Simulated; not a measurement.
Consider BeH2 (model cell, started as rutile), space group P4_2/mnm.

```
Be H
1.0
     3.80853    0.00000    0.00000
     0.00000    3.80853    0.00000
     0.00000    0.00000    2.30226
Be H
2 4
Direct
  0.00000 0.00000 0.00000
  0.50000 0.50000 0.50000
  0.30285 0.30285 0.00000
  0.69715 0.69715 0.00000
  0.80285 0.19715 0.50000
  0.19715 0.80285 0.50000
```

Computed with an electronic-structure code: DFT PBEsol, scalar-relativistic, plane waves, PAW. Run with cutoff 420 eV, 6×6×8 k-mesh, fixed occupations. With the field response the log warns that the k mesh is coarse for the force constants too, so the frequencies may not be converged. The starting cell was built on a prototype and not taken from a measurement, so the phase need not exist.

**Question.** Give the high-frequency dielectric tensor at this level of theory.

With one main axis (tetragonal system), two principal values must be equal and the third, along that axis, is free. The principal values of the high-frequency dielectric tensor are 6.38, 6.49 and 6.49.

High-frequency dielectric tensor:

```
6.49 0.00 0.00
0.00 6.49 0.00
0.00 0.00 6.38
```

Run time: 20 s on 8 threads of Arm Neoverse V1, shared host (DFPT phonons and Raman tensors, PBEsol, BeH2, 6 atoms, k-mesh 6×6×8, cutoff 420 eV).

[Logs are printed without paths, hosts, clocks, repeated set-up lines and the standing remarks that a program may print on its own settings, such as how far it seeks lower states.]

[Hosts, paths, dates, database ids (printed as entryN), source tags and the programs' standing remarks are cut or masked in the printed files.]
